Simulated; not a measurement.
# Calculated records

**(CaO)1(YN)3 [001] superlattice, started as rocksalt type: relaxing the cell for a phonon run**

Symmetry: P4/mmm, No. 123, tetragonal system. The conventional cell has a = 3.421 Å, b = 3.421 Å, c = 9.686 Å, α = 90.00°, β = 90.00°, γ = 90.00°. Nearest to Ca lie 4 O at 2.42 Å and 2 N at 2.44 Å. Nearest to N lie 5 Y at 2.40 to 2.42 Å and 1 Ca at 2.44 Å. Nearest to N lie 6 Y at 2.42 Å. Nearest to O lie 4 Ca at 2.42 Å and 2 Y at 2.42 Å. Y has 5 N at 2.42 Å and 1 O at 2.42 Å nearest. Nearest to Y lie 6 N at 2.40 to 2.42 Å. Farther neighbours and most contacts between anions are not listed.

```xyz
8
Lattice="2.4188 2.4188 0.0000 -2.4188 2.4188 0.0000 0.0000 0.0000 9.6856" Properties=species:S:1:pos:R:3 pbc="T T T"
Ca    0.0000    0.0000    0.0000
N     2.4188    2.4188    2.4411
N     0.0000    2.4188    4.8428
N     2.4188    2.4188    7.2445
O     0.0000    2.4188    0.0000
Y     0.0000    2.4188    2.4197
Y     0.0000    0.0000    4.8428
Y     0.0000    2.4188    7.2659
```

* method: DFT PBEsol, scalar-relativistic, plane waves, PAW
* program: unnamed code
* settings of one run: cutoff 420 eV, 12×12×4 k-mesh, fixed occupations
* cost: 3 runs, 17 s in all on 8 threads of Intel Xeon Platinum 8488C (Sapphire Rapids), shared host (the runs of this entry)
* notes: The structure was built from a prototype and need not be the compound’s stable phase. The starting cell was built on a prototype and not taken from a measurement, so the phase need not exist.
* space group after relaxation (within 0.01 Å): P4/mmm
* lattice constant a: 3.421 Å
* lattice constant b: 3.421 Å
* lattice constant c: 9.686 Å
* volume per atom: 14.2 Å³
* gap on the k-mesh: 0.290 eV

The largest force component left is 0.75 meV/Å and the pressure is -0.005 GPa, within the tolerances set. The cell now holds 14.17 Å³/atom. The relaxation keeps the symmetry of its start, so it says nothing on stability against lower symmetry.

[Logs are printed without paths, hosts, clocks, repeated set-up lines and the standing remarks that a program may print on its own settings, such as how far it seeks lower states.]

[Hosts, paths, dates, database ids (printed as entryN), source tags and the programs' standing remarks are cut or masked in the printed files.]
